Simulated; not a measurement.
# Au2S (model cell, started as antifluorite): a soft mode frozen in

Wanted: the energy along a soft mode of Au2S (model cell, started as antifluorite) and the structure at the end.

Calculated with an electronic-structure code; DFT PBE, scalar-relativistic, plane waves, PAW.

The structure was built from a prototype and need not be the compound's stable phase.

**1. Set-up**

It takes space group Fm-3m (No. 225, cubic). The conventional cell has a = 6.217 Å, b = 6.217 Å, c = 6.217 Å, α = 90.00°, β = 90.00°, γ = 90.00°. S has 8 Au at 2.69 Å nearest. Nearest to Au lie 4 S at 2.69 Å. Farther neighbours and most contacts between anions are not listed.

**2. Phonons on a q mesh**

The cell comes from relaxations at this level that are not shown. Stability and thermal properties need the whole zone. Linear response on a 4×4×4 q mesh gives force constants as far as a supercell of that size would.

input.yaml

```yaml
crystal:
  lattice:
    - [0.0, 3.1084805263, 3.1084805263]
    - [3.1084805263, 0.0, 3.1084805263]
    - [3.1084805263, 3.1084805263, 0.0]
  atoms:
    - { symbol: S, position: [0.0, 0.0, 0.0] }
    - { symbol: Au, position: [0.25, 0.25, 0.25] }
    - { symbol: Au, position: [0.75, 0.75, 0.75] }
kpoints:
  mp_grid: { grid: [12, 12, 12] }
hamiltonian:
  xc: pbe
scf:
  occupations: { method: methfessel_paxton, width: 0.15 }
output:
  eigenvalues: true
phonons:
  method: dfpt
  qmesh: [4, 4, 4]
  temperatures: { t_max: 1000, t_step: 50 }
  qpath:
    path:
      - [[0.0, 0.0, 0.0], [0.5, 0.0, 0.5], [0.625, 0.25, 0.625]]
      - [[0.375, 0.375, 0.75], [0.0, 0.0, 0.0], [0.5, 0.5, 0.5], [0.5, 0.25, 0.75], [0.5, 0.0, 0.5]]
    npoints: 10
```

Run with:

```console
> dft run input.yaml --threads 4 --pin off --max-ram 7168MiB --backend cpu --events-out ev --progress --plain --runs-dir out
```

Numbers of over 12 decimals in the logs are rounded to 6 here.

The log of the run:

```text
Warning: phonons: the dynamical matrix that this run interpolates holds no multipole term above the dipole-dipole one, and a site of this crystal is no centre of inversion, so its interpolated transverse optical and acoustic branches and sound speeds can stay off near Gamma, and the density of states and the thermodynamics with them. What a run solves at a wave vector of phonons.qpoints, Gamma apart, where the deck admits one, is free of this, and under fd what a larger phonons.supercell samples
Engine: dft, aarch64-unknown-linux-gnu
Pseudopotentials: kind: paw
Pseudopotential: S, paw, valence charge 6, recommended cutoff 420 eV (normal), S.paw
Pseudopotential: Au, paw, valence charge 19, recommended cutoff 420 eV (normal), Au.paw
Functional definition: PBE
  parameter kappa = 0.804
  parameter beta = 0.066725
  exchange = pbe_x(kappa = kappa, mu = beta*pi^2/3)
  correlation = pbe_c(beta = beta)
Crystal: 3 atoms, lattice volume = 60.072 Å³
Basis set: ecut = 420 eV, 1211 PW (Γ), exchange–correlation on 60×60×60 points (8 copies of the dense FFT grid, shifted against one another)
Bands: 27, of which v1, the nominal top of the filled ones, is band 22 counted from 1 (21 counted from 0)
Symmetry: 48 space group operations
k-points: 72 of 1728
Non-local potential: S, projectors of the file, l = 0: 2, l = 1: 2, l = 2: 2
Non-local potential: Au, projectors of the file, l = 0: 3, l = 1: 2, l = 2: 2, l = 3: 1
PAW form: soft (Blöchl's): semilocal exchange-correlation on the pseudo side does not see the compensation charge
PAW one-centre angular grid: S, 110 points (default); XC on 64 Gauss nodes
PAW one-centre angular grid: Au, 590 points (default); XC on 64 Gauss nodes
Initial density: superposition of atomic densities (neutral atoms: chi_scale 0, normalization atom), corrected by the library's trained network
Initial wavefunctions: pseudopotential atomic-orbital guess
Functional: x = pbe(κ = 0.804, μ = 0.219515), c = pbe(β = 0.066725)
SCF iter   1: F=—  HF=-27199.456995 eV  |F-HF|=—  |Δ(HF+E_count)|=         —  Δρ=2.83e-3  dr2=8.88e-3  ethr=1.77e-3  ⟨swp⟩=5.1  Hψ=7935  notcnv=0
preconditioner: auto → LDOS  [metal: Δε(μ)=0.051 eV  Ē_g=8.830 eV  σ=0.150 eV  W_gap=0.29  n_scr=14 (ndim 8)  ℏωp=25.4 eV  f_vac=0.047  D(μ)=1.46/eV (n_scr^D=14)  β→1.0]
SCF iter   2: F=—  HF=-27199.456300 eV  |F-HF|=—  |Δ(HF+E_count)|=   6.95e-4  S|Δr|=    0.00e0  Δρ=7.71e-4  dr2=6.28e-4  ethr=2.02e-5  ⟨swp⟩=2.0  Hψ=2994  notcnv=0
SCF iter   3: F=—  HF=-27199.456202 eV  |F-HF|=—  |Δ(HF+E_count)|=   9.86e-5  S|Δr|=    0.00e0  Δρ=2.34e-4  dr2=3.09e-5  ethr=1.43e-6  ⟨swp⟩=2.0  Hψ=2866  notcnv=0
SCF iter   4: F=—  HF=-27199.456184 eV  |F-HF|=—  |Δ(HF+E_count)|=   1.76e-5  S|Δr|=    0.00e0  Δρ=7.59e-5  dr2=3.05e-6  ethr=7.01e-8  ⟨swp⟩=2.1  Hψ=3325  notcnv=0
SCF iter   5: F=—  HF=-27199.456200 eV  |F-HF|=—  |Δ(HF+E_count)|=   1.54e-5  S|Δr|=    0.00e0  Δρ=1.57e-5  dr2=1.25e-7  ethr=6.93e-9  ⟨swp⟩=2.2  Hψ=2908  notcnv=0
SCF iter   6: F=—  HF=-27199.456200 eV  |F-HF|=—  |Δ(HF+E_count)|=   1.02e-8  S|Δr|=    0.00e0  Δρ=1.45e-6  dr2=1.02e-9  ethr=2.84e-10  ⟨swp⟩=2.2  Hψ=3098  notcnv=0
SCF iter   7: F=—  HF=-27199.456200 eV  |F-HF|=—  |Δ(HF+E_count)|=  3.86e-10  S|Δr|=    0.00e0  Δρ=2.64e-7  dr2=1.22e-11  ethr=2.31e-12  ⟨swp⟩=2.1  Hψ=3477  notcnv=0
SCF iter   8: F=-27199.456200 eV  HF=-27199.456200 eV  |F-HF|=7.28e-12  |Δ(HF+E_count)|=  3.64e-11  S|Δr|=    0.00e0  Δρ=6.32e-8  dr2=5.65e-13  ethr=1.00e-12  ⟨swp⟩=7.3  Hψ=9015  notcnv=0
SCF 1 converged in 8 iterations: F = -27199.456200 eV  dr2 = 5.65e-13
  greatest PAW one-centre occupation: 1.000 electrons in one spin orbital (limit 2), on the Au atom at site 2 (counted from 0), in its partial waves of l = 0
Initial density: read from a saved state, or passed on in memory by an earlier SCF of this step, an earlier step, the calling program or the single point that the run made first
iter 1 solved again at ethr=4.00e-8 eV; its pass at ethr=3.10e-3 eV (dr2=1.76e-5 eV) is discarded
SCF iter   1: F=—  HF=-27199.456200 eV  |F-HF|=—  |Δ(HF+E_count)|=         —  Δρ=3.67e-7  dr2=9.04e-11  ethr=4.00e-8  ⟨swp⟩=3.8  Hψ=12785  notcnv=0
eigensolver tolerance schedule: the retry pair's looser diagonalisation over-reported the residual by 194812.25 of it (diagonalisation noise at an unbounded share of the residual, at the tolerance the schedule requests for it); recorded, not acted on — ethr = c·dr2/N_el stays at c = 1.0e-1
preconditioner: auto → LDOS  [metal: Δε(μ)=0.052 eV  Ē_g=8.811 eV  σ=0.150 eV  W_gap=0.29  n_scr=14 (ndim 8)  ℏωp=25.4 eV  f_vac=0.047  D(μ)=1.48/eV (n_scr^D=14)  β→1.0]
SCF iter   2: F=—  HF=-27199.456200 eV  |F-HF|=—  |Δ(HF+E_count)|=   5.04e-7  S|Δr|=    0.00e0  Δρ=3.58e-7  dr2=9.88e-11  ethr=1.00e-12  ⟨swp⟩=4.2  Hψ=5631  notcnv=0
SCF iter   3: F=—  HF=-27199.456200 eV  |F-HF|=—  |Δ(HF+E_count)|=  7.28e-12  S|Δr|=    0.00e0  Δρ=1.81e-7  dr2=1.89e-11  ethr=1.00e-12  ⟨swp⟩=1.0  Hψ=1944  notcnv=0
SCF iter   4: F=—  HF=-27199.456200 eV  |F-HF|=—  |Δ(HF+E_count)|=  1.46e-11  S|Δr|=    0.00e0  Δρ=1.36e-7  dr2=1.29e-11  ethr=1.00e-12  ⟨swp⟩=2.8  Hψ=4643  notcnv=0
SCF iter   5: F=-27199.456200 eV  HF=-27199.456200 eV  |F-HF|=3.64e-12  |Δ(HF+E_count)|=  7.28e-12  S|Δr|=    0.00e0  Δρ=5.69e-8  dr2=2.23e-12  ethr=1.00e-12  ⟨swp⟩=2.0  Hψ=3802  notcnv=0
SCF 2 converged in 5 iterations: F = -27199.456200 eV  dr2 = 2.23e-12
phonons: the bands overlap, so this run is a metal and interpolates without the dipole-dipole term. If the crystal is really an insulator or semiconductor, its LO-TO splitting is missing
NSCF: frozen V_eff on 72 k-points
NSCF: frozen V_eff on 163 k-points
DFPT response loops at q = (0, 0, 0) (fractional): preconditioner auto → Kerker (q_TF=auto, 2.590 Å⁻¹) (partly filled bands, converged f_vac=0.047); β = 1.00, the filter's whole step (`scf.mixing.beta` (0.50) is not read by the response loops under this deck's `scf.mixing.preconditioner`; to damp them name `kerker` or `kerker_dos`, under which they read `scf.mixing.beta`, and type it under 1.00, their step now; both keys bind the ground state too); Broyden in place of MSR1
NSCF: frozen V_eff on 1872 k-points
DFPT response loops at q = (0, 0, 0.25) (fractional): mixed as the last ones told, above
NSCF: frozen V_eff on 952 k-points
DFPT response loops at q = (0, 0, -0.5) (fractional): mixed as the last ones told, above
NSCF: frozen V_eff on 1020 k-points
DFPT response loops at q = (0, 0.25, 0.25) (fractional): mixed as the last ones told, above
NSCF: frozen V_eff on 3456 k-points
DFPT response loops at q = (0, 0.25, -0.5) (fractional): mixed as the last ones told, above
phonons.qmesh, q = [0.0000, 0.2500, -0.5000]: its response loops start from zero, take more passes and end by a threshold: the memory limit or budget leaves too little room for the subspace of the ground state's own states beside the solves, or none could be made (phonons.method)
NSCF: frozen V_eff on 1872 k-points
DFPT response loops at q = (0, 0.25, -0.25) (fractional): mixed as the last ones told, above
NSCF: frozen V_eff on 560 k-points
DFPT response loops at q = (0, -0.5, -0.5) (fractional): mixed as the last ones told, above
NSCF: frozen V_eff on 1020 k-points
DFPT response loops at q = (0.25, -0.5, -0.25) (fractional): mixed as the last ones told, above
SCF converged after 8 iterations
Stability not checked: this state was not tested for a lower state beside it, because cold or Methfessel-Paxton smearing, or corrected tetrahedra, fill the levels in a way that the test cannot read (fill_not_monotonic; see scf.lower_state_search)
Free energy (F): -27199.456200 eV
Harris-Foulkes:  -27199.456200 eV  (|F-HF|=7.28e-12)
Internal energy: -27199.456257 eV  (E = F + TS)
E sigma→0 (E₀):  -27199.456214 eV
Entropy (-TS):   0.000058 eV (0.019 meV/atom)
Fermi energy:    13.312241 eV
--- Per-component energies (eV) ---
  E_band       = -632.325622
  E_kinetic    = 1314.839739
  E_local      = -4776.132280  (includes V_loc(G=0)·N_el)
  E_nonlocal   = 180.197255
  E_hartree    = 2006.976543
  E_xc         = -550.374033
  E_vxc        = -634.172336  (∫ρ·V_xc dr)
  E_paw        = -20015.546172  (= ΣΔE_a)
  E_vpaw       = -731.013990  (= ΣTr[D̂ρ^β])
  E_aug_tail   = 0.002872  (compensation charges beyond the density's cutoff)
  E_ewald      = -5359.420182
  E_smearing   = 0.000058  (= −TS)
  E_closure    = 0.000000  (closes the sum)
  Σ components = -27199.456200   (vs F -27199.456200, Δ=0.00e0)
--- Band table (eV; the first three rows and the last of 72) ---
  k-point 0: bands = [... 18 lower, 11.4698, 11.4698, 13.4662, 13.4662, 13.4662, 17.1888, 17.1888, 17.1888, ... 1 higher]
  k-point 1: bands = [... 18 lower, 11.3793, 11.3793, 13.3896, 13.4249, 13.4249, 16.5036, 17.3646, 17.3646, ... 1 higher]
  k-point 2: bands = [... 18 lower, 11.1325, 11.1325, 13.0523, 13.3386, 13.3386, 15.8930, 17.8082, 17.8082, ... 1 higher]
  k-point 71: bands = [... 18 lower, 10.2162, 10.3989, 11.7143, 11.7143, 16.3682, 16.3682, 17.5761, 18.0486, ... 1 higher]
--- Phonons (Γ-DFPT): 2 representative perturbations + reference (Σ response iterations 6) ---
  ASR residual: 3.703e-5 → 0.000e0 eV/Å²; symmetrization residual: 3.573e-6 eV/Å²
  ASR residual per site (eV/Å²): 1.73e-5 3.70e-5 3.70e-5
  Γ frequencies (cm⁻¹): -223.55 -223.55 -223.55 0.00 0.00 0.00 24.29 24.29 24.29
--- Phonons (arbitrary-q DFPT): 8 irreducible q on the 4×4×4 mesh ---
  q = [0.0000, 0.0000, 0.0000] (star 1, of the zone-centre solve; hermiticity 1.31e-6, symmetrization 9.08e-13): -223.55 -223.55 -223.55 -0.00 -0.00 0.00 24.29 24.29 24.29
  q = [0.0000, 0.0000, 0.2500] (star 8, 2 solved perturbations on 936 of 1728 k-point pairs; hermiticity 2.78e-6, symmetrization 4.73e-12): -153.73 -153.73 -48.36 -21.10 -21.10 33.86 35.11 35.11 112.77
  q = [0.0000, 0.0000, -0.5000] (star 4, 2 solved perturbations on 476 of 1728 k-point pairs; hermiticity 8.90e-6, symmetrization 1.51e-12): -113.08 -113.08 -50.99 -26.65 -26.65 28.42 28.42 57.87 186.44
  q = [0.0000, 0.2500, 0.2500] (star 6, 4 solved perturbations in 1608 linear systems a pass and spin channel, the states on 510 of 1728 k-point pairs; hermiticity 1.53e-5, symmetrization 2.07e-12): -97.04 -97.04 -23.97 -23.97 -11.21 23.42 59.87 59.87 106.15
  q = [0.0000, 0.2500, -0.5000] (star 24, 4 solved perturbations in 5328 linear systems a pass and spin channel, the states on 1728 of 1728 k-point pairs; hermiticity 3.70e-6, symmetrization 1.40e-13): -46.17 -45.17 -25.71 -6.98 9.33 58.32 85.07 128.91 175.44
  q = [0.0000, 0.2500, -0.2500] (star 12, 4 solved perturbations in 2892 linear systems a pass and spin channel, the states on 936 of 1728 k-point pairs; hermiticity 8.98e-6, symmetrization 3.86e-12): -44.18 -39.70 -25.24 -18.46 -11.25 28.31 53.60 123.37 156.63
  q = [0.0000, -0.5000, -0.5000] (star 3, 4 solved perturbations in 886 linear systems a pass and spin channel, the states on 280 of 1728 k-point pairs; hermiticity 6.05e-6, symmetrization 6.29e-13): -52.47 -52.47 -38.28 15.28 15.28 66.02 116.67 116.67 194.87
  q = [0.2500, -0.5000, -0.2500] (star 6, 4 solved perturbations in 1544 linear systems a pass and spin channel, the states on 510 of 1728 k-point pairs; hermiticity 6.68e-6, symmetrization 4.56e-13): -43.46 -37.46 -21.16 -21.16 25.33 61.96 151.80 163.12 163.12
  sum rule: each row above includes the acoustic sum rule's correction from the zone centre's row sums; it moved no ω² by more than (0.38 cm⁻¹)²
  mesh force constants: q→R imaginary residual 1.21e-17; ASR residual 3.703e-5 → 0.000e0 eV/Å²; symmetrization residual 5.551e-16 eV/Å²
  interpolated dispersion: 62 rows × 9 modes
  density of states and harmonic sums: on the 20×20×20 q-mesh, interpolated from the force constants of a 4×4×4 supercell (no non-analytic term)
  largest difference from the sums on the solved wave vectors: F 3.51e-2 eV, S 4.77e-5 and C_V 1.42e-5 eV/K
  zero-point energy: 0.024165 eV/cell   skipped modes (ω ≤ 0): 1117, of them read as no rigid motion or as one in doubt: 1114 (4.307e0 modes/cell left out, lowest -223.55 cm⁻¹)   left out of the sums: 4.79e-1 of the cell's modes: C_V's classical limit lies that fraction below 3 k_B per atom; for a crystal, a wire or a layer, F and S can be off by more, and a phonons.interpolated_qmesh denser along its periods is the remedy for the sampling
```

Wall time 15 min (4 threads of Arm Neoverse V1, shared host); peak memory 4.5 GiB.

In the SCF lines HF is the Harris–Foulkes energy and dr2 the Hartree energy of the density residual, in eV; the loop may stop once dr2 is under the threshold and the program's other checks hold. Hψ counts applications of the Hamiltonian.

Numbers from this step:

| Quantity | Value |
| --- | --- |
| volume per atom | 20.02 Å³ |
| gap on the k-mesh | 0 eV |
| sum-rule residual before enforcement | 3.70e-5 eV/Å² |
| lowest frequency on the path | -223.5 cm⁻¹ |
| point group | m-3m |
| highest frequency on the path or at a solved wavevector | 194.9 cm⁻¹ |
| highest optical mode at the zone centre (no LO-TO term) | 24.29 cm⁻¹ |
| lowest optical zone-centre mode | -223.6 cm⁻¹ |
| lowest mode on the q mesh (acoustic modes at Γ apart) | -223.6 cm⁻¹ |

Frequencies (cm⁻¹) solved at each irreducible wavevector; negative means imaginary. Frequencies by wavevector, by row:

```tsv
q in reciprocal lattice units	star	mode 1	mode 2	mode 3	mode 4	mode 5	mode 6	mode 7	mode 8	mode 9
0 0 0	1	-223.6	-223.6	-223.6	0	0	0	24.3	24.3	24.3
0 0 0.25	8	-153.7	-153.7	-48.4	-21.1	-21.1	33.9	35.1	35.1	112.8
0 0 -0.5	4	-113.1	-113.1	-51	-26.6	-26.6	28.4	28.4	57.9	186.4
0 0.25 0.25	6	-97	-97	-24	-24	-11.2	23.4	59.9	59.9	106.2
0 0.25 -0.5	24	-46.2	-45.2	-25.7	-7	9.3	58.3	85.1	128.9	175.4
0 0.25 -0.25	12	-44.2	-39.7	-25.2	-18.5	-11.2	28.3	53.6	123.4	156.6
0 -0.5 -0.5	3	-52.5	-52.5	-38.3	15.3	15.3	66	116.7	116.7	194.9
0.25 -0.5 -0.25	6	-43.5	-37.5	-21.2	-21.2	25.3	62	151.8	163.1	163.1
```

Interpolated from a 4×4×4 q mesh. The phonon branches at the labelled points (cm⁻¹):

```tsv
point	branch 1	branch 2	branch 3	branch 4	branch 5	branch 6	branch 7	branch 8	branch 9
Γ	-224	-224	-224	0	0	0	24	24	24
halfway	-97	-97	-24	-24	-11	23	60	60	106
X	-52	-52	-38	15	15	66	117	117	195
halfway	-49	-44	-40	14	18	64	116	133	191
U	-43	-43	-36	7	22	62	111	160	179
jump to K	-43	-43	-36	7	22	62	111	160	179
halfway	-118	-76	-27	-23	-20	29	41	68	123
Γ	-224	-224	-224	0	0	0	24	24	24
halfway	-154	-154	-48	-21	-21	34	35	35	113
L	-113	-113	-51	-27	-27	28	28	58	186
halfway	-48	-42	-22	-14	19	58	76	111	181
W	-44	-38	-21	-21	25	62	152	163	163
halfway	-44	-41	-39	3	22	64	131	135	187
X	-52	-52	-38	15	15	66	117	117	195
```

The phonon branches as a text plot (rows in cm⁻¹):

```
    186 |         *********                    *********    *****
    169 |        *         ****               *         ****
    151 |       *       *** *  *             *          *****
    134 |              *     **                        *     **
    116 |         *********     *           *         * *      **
     99 |      * *         *   *                       *
     82 |       *           *    *                   **
     64 |    *** ************   * **       *    *****************
     47 |   *** *            ********     *  ***    **
     29 |****  *         ****************************  *******
     12 | *  **     *******         **  **            *       ***
     -6 |***   *  **       **       ******           ***    **
    -23 |   ******           *******      *******************
    -40 |        ***************            ****     ************
    -58 |       *   ****         *              ******         **
    -75 |                      **                   *
    -93 |    ***                           *       *
   -110 |                       *              ****
   -128 |    **                  ***         **
   -145 |   *                    *        * *
   -162 |                         **
   -180 |   *                     ***      *
   -197 |  *                        *    **
   -215 |**                          *****
         Γ           X  U|K            Γ         L        W     X
```

Symmetry leaves 8 wavevectors to solve. The lowest mode among them, the acoustic zeros apart, lies at Γ and is imaginary, 223.6i cm⁻¹, so the energy falls along it.

**3. The mode frozen in, largest atomic shift 0 Å**

The mode followed lies at Γ with frequency 223.5i cm⁻¹ and is 3-fold degenerate, the softest among the wavevectors solved. At small amplitude the distorted cell has space group no. 107 by a symmetry search on the positions. The undistorted cell that holds it gives the zero of energy on the same k mesh.

input.yaml, the sections that differ from step 2:

```yaml
output:
  forces: true
  stress: true
  eigenvalues: true
# crystal, kpoints, hamiltonian, scf: as in step 2
# phonons: removed
```

The log of the run:

```text
[...]
Crystal: 3 atoms, lattice volume = 60.072 Å³
Basis set: ecut = 420 eV, 1211 PW (Γ), exchange–correlation on 60×60×60 points (8 copies of the dense FFT grid, shifted against one another)
Bands: 27, of which v1, the nominal top of the filled ones, is band 22 counted from 1 (21 counted from 0)
Symmetry: 48 space group operations
[...]
k-points: 72 of 1728
[...]
k-point 0: bands = [... 18 lower, 11.4699, 11.4699, 13.4662, 13.4662, 13.4662, 17.1888, 17.1888, 17.1888, ... 1 higher]
  k-point 1: bands = [... 18 lower, 11.3793, 11.3793, 13.3896, 13.4249, 13.4249, 16.5036, 17.3646, 17.3646, ... 1 higher]
  k-point 2: bands = [... 18 lower, 11.1325, 11.1325, 13.0523, 13.3386, 13.3386, 15.8930, 17.8082, 17.8082, ... 1 higher]
  k-point 71: bands = [... 18 lower, 10.2163, 10.3989, 11.7143, 11.7143, 16.3682, 16.3682, 17.5761, 18.0486, ... 1 higher]
[key lines of the parts left out:]
SCF converged after 6 iterations
Free energy (F): -27199.456200 eV
Fermi energy:    13.312254 eV
P = ⅓ Tr σ = 0.0073 GPa (0.073 kbar)
```

It took 1.5 s on 4 threads; peak memory 0.39 GiB.

This step gave:

```
pressure                         : 0.007328 GPa
energy from the undistorted cell : 0 meV/atom
```

The run ends at a pressure of 0.01 GPa.

**4. The mode frozen in, largest atomic shift 0.6 Å**

The atoms are moved along the unstable eigenvector, the largest shift by 0.6 Å, with the cell fixed.

input.yaml, the sections that differ from step 3:

```yaml
crystal:
  lattice:
    - [0.0, 3.1084805263, 3.1084805263]
    - [3.1084805263, 0.0, 3.1084805263]
    - [3.1084805263, 3.1084805263, 0.0]
  atoms:
    - { symbol: S, position: [0.0965101751, -0.0965101751, 0.0965101751] }
    - { symbol: Au, position: [0.2421455803, 0.2578544197, 0.2421455803] }
    - { symbol: Au, position: [0.7421455803, 0.7578544197, 0.7421455803] }
# kpoints, hamiltonian, scf, output: as in step 3
```

The log of the run:

```text
[...]
Crystal: 3 atoms, lattice volume = 60.072 Å³
Basis set: ecut = 420 eV, 1211 PW (Γ), exchange–correlation on 60×60×60 points (8 copies of the dense FFT grid, shifted against one another)
Bands: 27, of which v1, the nominal top of the filled ones, is band 22 counted from 1 (21 counted from 0)
Symmetry: 8 space group operations
[...]
k-points: 163 of 1728 (time reversal used)
[...]
k-point 0: bands = [... 18 lower, 11.1426, 11.2893, 12.3970, 12.3970, 14.7313, 17.1706, 18.7060, 18.7574, ... 1 higher]
  k-point 1: bands = [... 18 lower, 11.0145, 11.1985, 12.2913, 12.4926, 14.7788, 16.8473, 18.1989, 18.8138, ... 1 higher]
  k-point 2: bands = [... 18 lower, 10.9077, 10.9661, 12.0395, 12.6885, 14.7465, 16.3805, 18.3587, 18.9580, ... 1 higher]
  k-point 162: bands = [... 18 lower, 11.0953, 11.1408, 11.1408, 11.9580, 14.5167, 15.5670, 17.9373, 21.0148, ... 1 higher]
[key lines of the parts left out:]
SCF converged after 6 iterations
Free energy (F): -27199.966819 eV
Fermi energy:    13.462758 eV
P = ⅓ Tr σ = 6.2673 GPa (62.673 kbar)
```

It took 5.5 s on 4 threads; peak memory 0.52 GiB.

This step gave:

- pressure: 6.267 GPa
- gap on the k-mesh: 0.6233 eV
- energy from the undistorted cell: -170.2 meV/atom

The energy, extrapolated to zero smearing, is -170.21 meV/atom against the undistorted cell.

The run ends at a pressure of 6.27 GPa, with forces up to 0.51 eV/Å.

(Part 1 of 2 ends here.)

[Logs are printed without paths, hosts, clocks, repeated set-up lines and the standing remarks that a program may print on its own settings, such as how far it seeks lower states.]

[Hosts, paths, dates, database ids (printed as entryN), source tags and the programs' standing remarks are cut or masked in the printed files.]
